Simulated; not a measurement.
# Calculated records

## Stack of 1T-PdSSe under 1T-PtSSe, shifted by a third of the diagonal in a perpendicular field

The cell holds 6 atoms: 2 Se, 1 Pd, 2 S and 1 Pt. Cell: a = 3.612 Å, b = 3.612 Å, c = 26.013 Å, α = 90.0°, β = 90.0°, γ = 120.0°. Regions: layer 1: 1T-PdSSe, 3 atoms (1 Se, 1 Pd and 1 S); layer 2: 1T-PtSSe, 3 atoms (1 Se, 1 Pt and 1 S). Vacuum lies along c.

```xyz
6
Lattice="3.6117 0.0000 0.0000 -1.8059 3.1279 0.0000 0.0000 0.0000 26.0132" Properties=species:S:1:pos:R:3
Se    1.8059    1.0426    9.0000
Pd    0.0000    0.0000   10.3621
S     0.0000    2.0852   11.5781
Se    0.0000    0.0000   14.4309
Pt    0.0000    2.0852   15.7867
S     1.8059    1.0426   17.0132
```

```
method                                                  : plane-wave DFT, PBE-D3(BJ), built-in PAW (and 5 further levels or steps)
program                                                 : unnamed code
settings of one run                                     : cutoff 420 eV, 18×18×1 k-mesh, smearing width 0.02585 eV, 2 layers, stack of 1T-PdSSe under 1T-PtSSe, shifted by a third of the diagonal, PAW set soft 2
cost                                                    : 13 runs, 12 min in all on 4 threads of Arm Neoverse V1, shared host (the runs of this entry)
notes                                                   : The program’s warnings: xc potential rough in thin density. Semilocal functionals give gaps that are too small, and excitons are not included. The field series itself is without spin-orbit coupling.
gap without field                                       : 0.412 eV
ionisation energy, upper face                           : 5.98 eV
electron affinity, upper face                           : 5.57 eV
step between the vacuum levels                          : 0.984 eV
equivalent conductor thickness, atoms held              : 9.82 Å
equivalent conductor thickness, atoms relaxed           : 9.82 Å
largest split over 2k that stays linear in k at 0 V/Å   : 0.385 eV Å
largest split over 2k that stays linear in k at 0.1 V/Å : 0.377 eV Å
```

The induced dipole equals that of a perfect conductor 9.82 Å thick, while the outer atoms lie 8.01 Å apart; an out-of-plane ε follows only once a thickness t is chosen, by 1 − 1/ε = 9.82 Å / t. The two faces differ: the vacuum level above lies 0.98 eV higher than the one below.

[Logs are printed without paths, hosts, clocks, repeated set-up lines and the standing remarks that a program may print on its own settings, such as how far it seeks lower states.]

[Hosts, paths, dates, database ids (printed as entryN), source tags and the programs' standing remarks are cut or masked in the printed files.]

[Maps of the electrostatic potential energy from the program leave out the sawtooth potential of an applied field or a dipole correction, so their vacuum need not be flat; planar profiles and work functions include it.]
